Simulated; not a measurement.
# TaC/AlN/NbN: predicting the conductance of a thicker barrier

**Method.** Plane waves with PAW datasets, PBE. Interfaces are relaxed in a short slab (with D3(BJ) where the barrier is layered), set between ideal electrode layers that go on as semi-infinite leads, and the zero-bias conductance G at 300 K comes from T(E) on a typed mesh. The error is the largest of the program's estimates from energy step, mesh, the leads' potential steps and neutrality; its separate bound for narrow resonances between the energies solved isn't counted and can be far larger. The lower electrode is TaC (rock salt 111), the upper NbN (rock salt 111) and the barrier AlN (zinc blende 111), on a net of side 3.14 Å; d is the distance between the electrodes' last planes.

Runs in hand:

```
planes in the barrier  d (Å)  G (S/m²)  error (%)  lead step (meV)
                    4   7.11   1.97e13         64               32
                    6   9.64   1.30e12         68               32
                    8  12.17   2.54e11         74               32
```

**Question.** A further run has 14 planes, d = 19.78 Å. Fit G ∝ exp(−βd) to the rows shown and predict its conductance.

A: Take y = ln G: 30.61, 27.89 and 26.26. The means are d = 9.64 Å and y = 28.25; Σ(Δd Δy) = −11.01 and Σ(Δd)² = 12.80, so the slope is −0.860 Å⁻¹ (β = 0.860 Å⁻¹). At d = 19.78 Å, y = 28.25 − 0.860 × 10.14 = 19.53, or G = 3.04e8 S/m².

Check: The run gave 8.97e8 S/m², with an error estimate of 126 % and a lead step of 66 meV. The prediction is 0.339 times that, too low by a factor of 3. Step by step the slopes are 1.08, 0.64 and 0.74 Å⁻¹. How much of this is a real bend and how much error of the rows wasn't traced.

**Limits.** The interfaces are ideal, one cell wide, strained to a common net and relaxed from one registry with their symmetry kept. PBE's gaps are too small, so true decay constants are likely larger where the Fermi level lies deep in a gap. No spin-orbit coupling, phonons, disorder or image charges enter. The rows shown are chosen by tests on error estimates (under 100 to 120 %), lead steps (under 150 meV, though the program warns over 25), intact interfaces and, for fits, a steady trend in the rows shown; the data set holds 414 series of this kind, and not all pass.

Wall times in the study that this comes from, which may hold more runs than are used here (PBE, cutoff 420 eV), all on 4 threads of Arm Neoverse V2, shared host:

| run | formula | atoms | k-mesh | wall time |
| --- | --- | --- | --- | --- |
| cell relaxation | TaC | 6 | 12×12×4 | 6 s |
| cell relaxation | NbN | 6 | 12×12×4 | 6.7 s |
| relaxation of atoms | Ta2Nb2Al3C2N5 | 14 | 8×8×1 | 23 s |
| SCF and transmission | Ta8Nb7Al2C7N10 | 34 | 12×12×1 | 3 min |
| SCF and transmission | Ta8Nb7Al3C7N11 | 36 | 12×12×1 | 3.2 min |
| SCF and transmission | Ta8Nb7Al4C7N12 | 38 | 12×12×1 | 3.2 min |
| SCF and transmission | Ta8Nb7Al7C7N15 | 44 | 12×12×1 | 4 min |

[Logs are printed without paths, hosts, clocks, repeated set-up lines and the standing remarks that a program may print on its own settings, such as how far it seeks lower states.]
